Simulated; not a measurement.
Computed results, one entry a study.

```cif
data_cati2cd2
_symmetry_space_group_name_H-M 'I4/mmm'
_symmetry_Int_Tables_number 139
_cell_length_a 4.4505
_cell_length_b 4.4505
_cell_length_c 11.6719
_cell_angle_alpha 90.000
_cell_angle_beta 90.000
_cell_angle_gamma 90.000
_cell_volume 231.19
loop_
_atom_site_label
_atom_site_type_symbol
_atom_site_symmetry_multiplicity
_atom_site_Wyckoff_symbol
_atom_site_fract_x
_atom_site_fract_y
_atom_site_fract_z
_atom_site_occupancy
Cd1 Cd 4 d 0.00000 0.50000 0.25000 1
Ti1 Ti 4 e 0.00000 0.00000 0.41329 1
Ca1 Ca 2 a 0.00000 0.00000 0.00000 1
_calc_subject 'CaTi2Cd2: relaxing a made-up structure'
_calc_method 'DFT, r2SCAN, plane-wave PAW, files of the set soft_1, scalar-relativistic, no spin, cell and ions relaxed at zero pressure; PAW set soft_1 (and 1 further level or step)'
_calc_program 'unnamed code'
_calc_settings_of_one_run 'cutoff 500 eV, 8×8×8 k-mesh, Fermi-Dirac occupations, smearing width 0.05 eV, PAW set soft 1'
_calc_cost '2 runs, 2.1 min in all on 4 threads of Arm Neoverse V2, shared host (the runs of this entry)'
_calc_notes 'Bands cross the Fermi level, so it is a metal or semimetal at this level. The runs have no spin, and magnetism wasn’t tested.'
_calc_space_group_relaxed 'I4/mmm'
_calc_conventional_cell 'a = 4.451, b = 4.451, c = 11.672 Å; α = 90.0°, β = 90.0°, γ = 90.0°'
_calc_volume_per_atom '23.12 Å³ (guess 21.28)'
```

[Logs are printed without paths, hosts, clocks, repeated set-up lines and the standing remarks that a program may print on its own settings, such as how far it seeks lower states.]

[Hosts, paths, dates, database ids (printed as entryN), source tags and the programs' standing remarks are cut or masked in the printed files.]
